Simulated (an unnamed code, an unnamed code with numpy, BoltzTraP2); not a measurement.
## What limits the mobility in KScS2 (invented, CuAu-ordered zincblende type)

Estimate the carrier mobilities of KScS2 (invented, CuAu-ordered zincblende type) from masses, dielectric constants, phonons and deformation potentials. The cell was relaxed beforehand at this level; its volume lies 14.3 % under that of the starting entry.

Main program and level: unnamed code; DFT PBE, scalar-relativistic, plane waves, PAW.

**1. The starting structure**

Symmetry: P-4m2, No. 115, tetragonal system. Conventional cell: a = 4.122 Å, b = 4.122 Å, c = 7.314 Å, α = 90.00°, β = 90.00°, γ = 90.00°. K has 4 S at 3.09 Å nearest. Nearest to Sc lie 4 S at 2.47 Å. S has 2 Sc at 2.47 Å and 2 K at 3.09 Å nearest. Farther neighbours and most contacts between anions are not listed.

**2. Tight relaxation**

The runs that follow take small differences, which need a base closer to rest than an ordinary relaxation gives.

The input, input.yaml:

```yaml
crystal:
  lattice:
    - [4.1219350788, 0.0, 0.0]
    - [0.0, 4.1219350788, 0.0]
    - [0.0, 0.0, 7.3142682879]
  atoms:
    - { symbol: K, position: [0.0, 0.0, 0.0] }
    - { symbol: Sc, position: [0.5, 0.5, 0.5] }
    - { symbol: S, position: [0.0, 0.5, 0.3140865899] }
    - { symbol: S, position: [0.5, 0.0, 0.6859134101] }
kpoints:
  mp_grid: { grid: [6, 6, 4] }
hamiltonian:
  xc: pbe
scf:
  occupations: { method: fixed }
output:
  forces: true
  stress: true
  eigenvalues: true
  write_density: true
  write_potential: true
  elf: true
  volumetric_format: npy
relax:
  adjacent_minimum: "off"
  f_tol: 0.001
  max_steps: 60
  cell: { stress_tol: 0.01 }
```

The run is started by

```
$ dft run input.yaml --threads 2 --pin off --max-ram 5120MiB --backend cpu --events-out ev --progress --plain --runs-dir out
```

Numbers of over 12 decimals in the logs are rounded to 6 here.

Output:

```text
Engine: dft, x86_64-unknown-linux-gnu
Pseudopotentials: kind: paw
Pseudopotential: K, paw, valence charge 9, recommended cutoff 420 eV (normal), K.paw
Pseudopotential: Sc, paw, valence charge 11, recommended cutoff 420 eV (normal), Sc.paw
Pseudopotential: S, paw, valence charge 6, recommended cutoff 420 eV (normal), S.paw
Functional definition: PBE
  parameter kappa = 0.804
[...]
F+E_penalty+E_count = -5483.95266802 eV   max|allowed force component| = 7.281e-5 eV/Å   (the final SCF, on the basis selected at the relaxed cell)
  cell:  # Å, volume = 124.1824 Å³
    - [4.118840, 0, -3.4710865988790094e-19]
    - [0, 4.118840, 0]
    - [-6.159354320089541e-19, 0, 7.319984]
  atoms:
    - { symbol: K, position: [0, 0, 0] }
    - { symbol: Sc, position: [0.5, 0.5, 0.500000] }
    - { symbol: S, position: [0, 0.5, 0.314013] }
    - { symbol: S, position: [0.5, 0, 0.685987] }
[key lines of the parts left out:]
SCF converged after 6 iterations
Free energy (F): -5483.952668 eV
Fermi energy:    2.829807 eV
P = ⅓ Tr σ = 0.0012 GPa (0.012 kbar)
```

It took 14 s on 2 threads of Intel Xeon Platinum 8488C (Sapphire Rapids), shared host; peak memory 0.45 GiB; 27 s of CPU time.

Little changed from the start: no atom moved by 0.005 Å and no cell edge by 0.1 %.

This step gave:

```yaml
free_energy: -5483.9527 eV
pressure: 0.001169 GPa
energy_per_atom: -1370.9882 eV
volume_per_atom: 31.05 Å³
vbm_k: 0, 0, 0
cbm_k: -0.5, -0.5, -0.5
gap_on_the_ground_state_mesh: 2.618 eV
direct_gap_on_the_ground_state_mesh: 2.829 eV
```

**3. Curvature at the band edges**

The curvature is taken from levels at small steps around each extremum, in 13 directions and at two step lengths.

The input, input.yaml:

```yaml
crystal:
  lattice:
    - [4.118840177, 0.0, 0.0]
    - [0.0, 4.118840177, 0.0]
    - [0.0, 0.0, 7.3199842285]
  atoms:
    - { symbol: K, position: [0.0, 0.0, 0.0] }
    - { symbol: Sc, position: [0.5, 0.5, 0.5] }
    - { symbol: S, position: [0.0, 0.5, 0.3140126202] }
    - { symbol: S, position: [0.5, 0.0, 0.6859873798] }
kpoints:
  mp_grid: { grid: [6, 6, 4] }
hamiltonian:
  xc: pbe
scf:
  occupations: { method: gaussian, width: 0.01 }
  n_extra_bands: 10
output:
  eigenvalues: true
  eigenstates:
    kpoints:
      - [-0.5, -0.5, -0.5]
      - [-0.49475573, -0.5, -0.5]
      - [-0.5, -0.49475573, -0.5]
      - [-0.5, -0.5, -0.490679907]
      - [-0.496291741, -0.496291741, -0.5]
      - [-0.496291741, -0.503708259, -0.5]
      - [-0.496291741, -0.5, -0.493409699]
      - [-0.496291741, -0.5, -0.506590301]
      [... 204 more points cut here ...]
checkpoint:
  read: start.run
  write: ck
  compress: false
  write_wavefunctions: false
  write_every: 100000
```

Output:

```text
Warning: checkpoint.read: basis.xc_grid differs: saved 2, current 1 (points along each axis for each point of the dense box; where the key is left out runs that use forces, runs that use the stress, dielectric runs by a finite field, finite-displacement phonons, runs of phonons.displacement_patterns under a GGA or a meta-GGA, phonons by method: dfpt, dielectric runs by the response, runs on support functions, runs on [...]
[...]
--- Band table (eV; the first three rows and the last of 30) ---
  k-point 0: bands = [... 12 lower, 1.5212, 1.6006, 2.8298, 2.8298, 6.0428, 6.1208, 6.2028, 6.6829, ... 6 higher]
  k-point 1: bands = [... 12 lower, 1.5249, 1.5249, 2.8207, 2.8207, 5.9607, 6.2034, 6.2597, 7.0321, ... 6 higher]
  k-point 2: bands = [... 12 lower, 1.5287, 1.5287, 2.8115, 2.8115, 5.9168, 6.2041, 6.3930, 7.5157, ... 6 higher]
  k-point 29: bands = [... 12 lower, 1.3772, 2.1525, 2.1525, 2.3393, 5.4480, 5.4480, 6.2634, 6.2693, ... 6 higher]
[key lines of the parts left out:]
SCF converged after 2 iterations
Free energy (F): -5483.952785 eV
Fermi energy:    4.138927 eV
```

Elapsed: 15 s, on 2 threads; peak memory 0.62 GiB; 30 s of CPU time.

Numbers from this step:

```yaml
free_energy: -5483.9528 eV
gap: 2.618 eV
least_direct_gap_at_the_extrema: 2.829 eV
```

Principal masses from central differences at 0.008 and 0.03 1/Å; none where several bands meet, where no mass tensor could be fitted or where the gap at the point is too small for a parabola. Band extrema:

```
      band  point    k1    k2    k3  valleys in the zone  degeneracy  E - E_VBM (eV)  direct gap there (eV)  m1 (m_e)  m2 (m_e)  m3 (m_e)  DOS mass of one valley (m_e)  conductivity mass (m_e)  non-parabolicity (1/eV)
conduction      A  -0.5  -0.5  -0.5                    1           2           2.618                  3.109         -         -         -                             -                        -                        -
conduction      Z     0     0  -0.5                    1           1           3.087                  3.105       4.3      4.86      4.86                          4.66                     4.66                        -
   valence      Γ     0     0     0                    1           2               0                  3.213         -         -         -                             -                        -                        -
   valence      M  -0.5  -0.5     0                    1           1         -0.1981                  2.829      1.05      13.6      13.6                          5.79                     2.72                        -
```

The refined gap is 2.618 eV, within a few meV of the value on the ground-state mesh.

**4. Deformation potentials**

Levels of different cells share no zero. Differences between bands need none; single edges are taken against the potential at the nuclei and a deep semicore band.

This step: DFT PBE, scalar-relativistic, plane waves, PAW (unnamed code with numpy post-processing).

Numbers from this step:

```
modulus for uniform scaling (Voigt)     : 31.5 GPa
conduction volume potential             : 2.103 eV, from the deepest semicore band
valence volume potential                : 2.63 eV, from the deepest semicore band
longitudinal constants                  : 50.4, 50.4, 55.9 GPa, along x, y and z of the run's Cartesian frame, ions relaxed
effective acoustic potentials           : 2.21, 3.89 eV, electrons and holes, as the scattering model takes them: the volume part, with a shear part where a uniaxial potential or b and d were obtained; below cubic symmetry the r.m.s. over the strain directions that were run, each counted once
bulk modulus                            : 30.6 GPa
volume deformation potential of the gap : -0.527 eV, dE_gap/dlnV
pressure coefficient of the gap         : 11.8 meV/GPa
```

Central differences at +-0.005; hydro per unit volume strain; mean over a degenerate set; potential at the nuclei: smooth potential under a Gaussian of 0.2 Å, mean over atoms; neither reference gives absolute potentials. Deformation, by row:

```
strain        band  point  kx (Å⁻¹)  ky (Å⁻¹)  kz (Å⁻¹)  dE/d(strain), from the electrostatic potential at the nuclei (eV)  the same from the deepest semicore band (eV)  lowest branch less the mean (eV)  highest branch less the mean (eV)
 hydro  conduction      A    -0.763    -0.763    -0.429                                                               1.47                                         2.103                                 0                                  0
 hydro  conduction      Z         0         0    -0.429                                                              1.016                                          1.65                                 -                                  -
 hydro     valence      Γ         0         0         0                                                              1.997                                          2.63                                 0                                  0
    xx  conduction      A    -0.763    -0.763    -0.429                                                              0.665                                         1.922                            -0.487                              0.487
    xx  conduction      Z         0         0    -0.429                                                               0.53                                         1.787                                 -                                  -
    xx     valence      Γ         0         0         0                                                              0.846                                         2.103                            -3.574                              3.574
    zz  conduction      A    -0.763    -0.763    -0.429                                                              3.085                                         2.413                                 0                                  0
    zz  conduction      Z         0         0    -0.429                                                              2.036                                         1.364                                 -                                  -
    zz     valence      Γ         0         0         0                                                              4.291                                          3.62                                 0                                  0
```

One per cent more volume, by uniform scaling, moves the gap of 2.62 eV by -5 meV.

**5. Zone-centre phonons and dielectric response**

Polar scattering is set by the two dielectric constants and the longitudinal optical modes, which linear response at the zone centre gives.

This step: DFT PBE, scalar-relativistic, plane waves, PAW (unnamed code).

input.yaml, the sections that differ from step 3:

```yaml
scf:
  occupations: { method: fixed }
output:
  eigenvalues: true
phonons:
  method: dfpt
  dielectric: true
  rigid_motions: translations
# crystal, kpoints, hamiltonian: as in step 3
# checkpoint: removed
```

Output:

```text
[...]
Crystal: 4 atoms, lattice volume = 124.182 Å³
Basis set: ecut = 420 eV, 2401 PW (Γ), exchange–correlation on 60×60×100 points (8 copies of the dense FFT grid, shifted against one another)
Bands: 20, of which v1, the nominal top of the filled ones, is band 16 counted from 1 (15 counted from 0)
Symmetry: 8 space group operations
k-points: 76 of 144 (irreducible under 1 space group operation, time reversal used)
[...]
optical modes at Γ + LO–TO along q̂ = [1.0000, 0.0000, 0.0000]:
      ω (cm⁻¹)  modes    IR ((D/Å)²/amu)
[...]
optical modes at Γ + LO–TO along q̂ = [0.0000, 1.0000, 0.0000]:
      ω (cm⁻¹)  modes    IR ((D/Å)²/amu)
[...]
optical modes at Γ + LO–TO along q̂ = [0.0000, 0.0000, 1.0000]:
      ω (cm⁻¹)  modes    IR ((D/Å)²/amu)
[...]
196.93      1             1.5052
        262.09      1             0.0000
        302.00      2            29.7456
        373.58      1             4.4239
[key lines of the parts left out:]
SCF converged after 8 iterations
Free energy (F): -5483.952668 eV
Fermi energy:    2.829809 eV
```

The job ended after 67 s (2 threads; peak memory 1.2 GiB).

Numbers from this step:

```
free energy : -5483.9527 eV
point group : -42m
```

ε∞:

```
4.12 0.00 0.00
0.00 4.12 0.00
0.00 0.00 3.23
```

ε₀ (ions relaxed, fixed cell):

```
8.10 0.00 0.00
0.00 8.10 0.00
0.00 0.00 5.17
```

Born charge (rows field, columns displacement) (e), principal values of the symmetric part by kind of site:

```
atom  atoms with these values    low  middle   high   mean
  K1                        1   0.94    0.94   1.67   1.18
 Sc2                        1   1.36    3.49   3.49   2.78
  S3                        2  -3.40   -1.52  -1.02  -1.98
```

In full for S3:

```
-3.40  0.00  0.00
 0.00 -1.02  0.00
 0.00  0.00 -1.52
```

Transverse modes. Lines of the infrared spectrum (strongest = 100):

```
position (cm⁻¹)  label  IR intensity ((D/A)^2/amu), degenerate modes summed, relative
             69      E                                                            1.0
            148      E                                                            5.6
            169     B2                                                            7.9
            262     A1                                                            0.0
            302      E                                                            100
            344     B2                                                             12
```

No LO-TO term; unit eigenvectors of the mass-weighted matrix. The modes at Γ (shares of kinetic energy by element, %):

```
mode  frequency (cm⁻¹)  symmetry  K %  Sc %  S %
   1               0.0         -   26    30   43
   2               0.0         -   26    30   43
   3               0.0         -   26    30   43
   4              68.7         E   48    23   29
   5              68.7         E   48    23   29
   6             148.2         E   26     1   73
   7             148.2         E   26     1   73
   8             169.2        B2   74    10   17
   9             262.1        A1    0     0  100
  10             302.0         E    0    45   55
  11             302.0         E    0    45   55
  12             343.8        B2    0    60   40
```

Displacements in mode 4 (68.7 cm⁻¹), the largest set to 1:
```
K1  -0.13  1.00  0.00
Sc2  0.08 -0.65  0.00
S3   0.09  0.43  0.00
S4  -0.06 -0.73  0.00
```

Displacements in mode 12 (343.8 cm⁻¹), the largest set to 1:
```
K1   0.00  0.00 -0.02
Sc2  0.00  0.00  1.00
S3   0.00  0.00 -0.69
S4   0.00  0.00 -0.69
```

The ions raise the dielectric constant from 3.83 to 7.12, as means over the axes. At Γ itself the modes leave out the LO-TO term; with it the longitudinal polar modes lie above their transverse partners.

**6. Models fed with these numbers**

The masses and dielectric data now enter closed formulas: Feynman's polaron for polar coupling.

This step: DFT PBE, scalar-relativistic, plane waves, PAW (unnamed code with numpy post-processing).

Isotropic Froehlich model, one effective LO mode; binding, v, w, mass and radius near 0 K, while the mobility takes v and w at 300 K. Polarons, by row:

```
 carrier  Froehlich alpha  alpha hw (meV)  Feynman binding energy (meV)     v     w  model mass v²/w² (band masses)  radius (Å)  Hellwarth mobility at 300 K (cm²/Vs)
electron             4.61             195                           212  3.85  2.17                            3.15        4.77                                 0.996
    hole             5.61             237                           264  4.39  1.92                            5.22        3.38                                  0.35
```

Polar modes alone. Electron mobility, Hellwarth polaron against temperature:

```
temperature (K)  electron mobility, Hellwarth polaron (cm²/Vs)
            100                                           12.7
            150                                           3.33
            200                                           1.76
            300                                          0.996
            400                                          0.789
            500                                            0.7
            700                                          0.619
```

Polar modes alone. Table of hole mobility, Hellwarth polaron by temperature:

```
temperature (K)  hole mobility, Hellwarth polaron (cm²/Vs)
            100                                       4.94
            150                                       1.25
            200                                      0.635
            300                                       0.35
            400                                      0.282
            500                                      0.256
            700                                      0.236
```

Formulas: α = (e²/4πε₀ħ)(1/ε∞ − 1/ε₀)√(m/2ħω) with the density-of-states mass of one valley; Feynman's variational v and w at temperature (Ōsaka), with Hellwarth's mobility on the conductivity mass; acoustic rate ∝ D² kT g(E)/C; Brooks–Herring impurities; elastic rates added at each energy, and the polar term solved with its in-scattering on Rode's ladder of energies E ± ħω; hydrogenic level 13.6 eV · m/ε₀² on the conductivity mass.

The models took:

| Item | Value |
| --- | --- |
| masses from | DFT PBE, scalar-relativistic, plane waves, PAW  |
| coupling from | DFT PBE, scalar-relativistic, plane waves, PAW  |
| ε∞ | 3.826  |
| ε static | 7.122  |
| LO energy | 42.29 meV, effective (Hellwarth-Biaggio B) |
| longitudinal modulus | 52.2 GPa |
| potential reference | deepest semicore band  |
| electron DOS mass | 4.52 m_e, one valley and band |
| electron conductivity mass | 2.67 m_e |
| electron valleys or bands | 2  |
| hole DOS mass | 6.68 m_e, one valley and band |
| hole conductivity mass | 4.57 m_e |
| hole valleys or bands | 2  |

**7. Summary of results**

```
electron polaron : α = 4.61, binding 212 meV, Hellwarth mobility (polar modes) 0.996 cm²/Vs at 300 K
hole polaron     : α = 5.61, binding 264 meV, Hellwarth mobility (polar modes) 0.35 cm²/Vs at 300 K
```

Both carriers couple with intermediate strength. No relaxation-time mobility is given for the electron: its polar coupling is too strong for a scattering picture. No relaxation-time mobility is given for the hole: its polar coupling is too strong for a scattering picture. The continuum model cannot tell whether a carrier traps itself on a few atoms, as holes do in many halides and oxides. The polaron radius of the electron and hole lies under the size of the cell, where the continuum picture fails. The pressure coefficient in the table follows from the strain along each axis, since pressure strains this cell unevenly. These are closed-form models on parabolic, isotropic bands, good for trends. They leave out intervalley, optical deformation and piezoelectric scattering, so where polar coupling is weak the mobilities can be several times too high, for holes up to ten times. Semilocal functionals usually give gaps that are too small, and light masses that are too light along with them. The structure was built on a prototype and is not known to exist; its stability against other structures was not tested. Below cubic symmetry pressure strains the axes unequally, so the pressure coefficient is built from the potentials along the axes and differs from −a/B.

[Launcher and loader lines and one remark on files are left out of these logs.]

[Logs are printed without paths, hosts, clocks, repeated set-up lines and the standing remarks that a program may print on its own settings, such as how far it seeks lower states.]

[Hosts, paths, dates, database ids (printed as entryN), source tags and the programs' standing remarks are cut or masked in the printed files.]
